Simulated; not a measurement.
An input for the program (SnGe (honeycomb monolayer)):

```yaml
crystal:
  lattice:
    - [4.3015682182, 0.0, 0.0]
    - [-2.1507841091, 3.725267353, 0.0]
    - [0.0, 0.0, 24.7]
  atoms:
    - { symbol: Sn, position: [0.3333333333, 0.6666666667, 0.484847451] }
    - { symbol: Ge, position: [0.6666666667, 0.3333333333, 0.515152549] }
  periodic: [true, true, false]
kpoints:
  mp_grid: { grid: [6, 6, 1] }
hamiltonian:
  xc: pbesol
  pseudopotentials: { kind: paw, paw: { folder: soft_1 }, xc_functional: pbe }
scf:
  occupations: { method: fixed }
gw:
  n_empty_bands: 356
  ecut_chi: 54.0
  qp_bands: [v2, c2]
  qp_kpoints: band_edges
  screening: { model: contour_deformation }
```

```sh
dft run input.yaml --threads 8 --pin off --max-ram 17510MiB --backend cpu --events-out ev --progress --plain --runs-dir out
```

How long will it take on 8 threads of Arm Neoverse V2, shared host, and how much memory?

It took 69 s; on shared hardware allow 34 s to 2.3 min. Peak host memory was 5.7 GiB. The sizes that set the cost: 7673 plane waves a state, 7 irreducible k points, 370 bands summed, 383 plane waves in the screening and 8 SCF cycles.

The screening grows as filled bands × empty bands × pairs of k points, times the square of the screening basis for the matrix.

[Paths, hosts, dates, memory and timing lines, banners, echoed tables and standing remarks are left out of the program output.]

[Logs are printed without paths, hosts, clocks, repeated set-up lines and the standing remarks that a program may print on its own settings, such as how far it seeks lower states.]

[Runs of the session that timed out or met a known fault of the program may be left out.]

[Cells called generated may have been cut or substituted from an entry of the Crystallography Open Database or the Materials Project.]

[Hosts, paths, dates, database ids (printed as entryN), source tags and the programs' standing remarks are cut or masked in the printed files.]
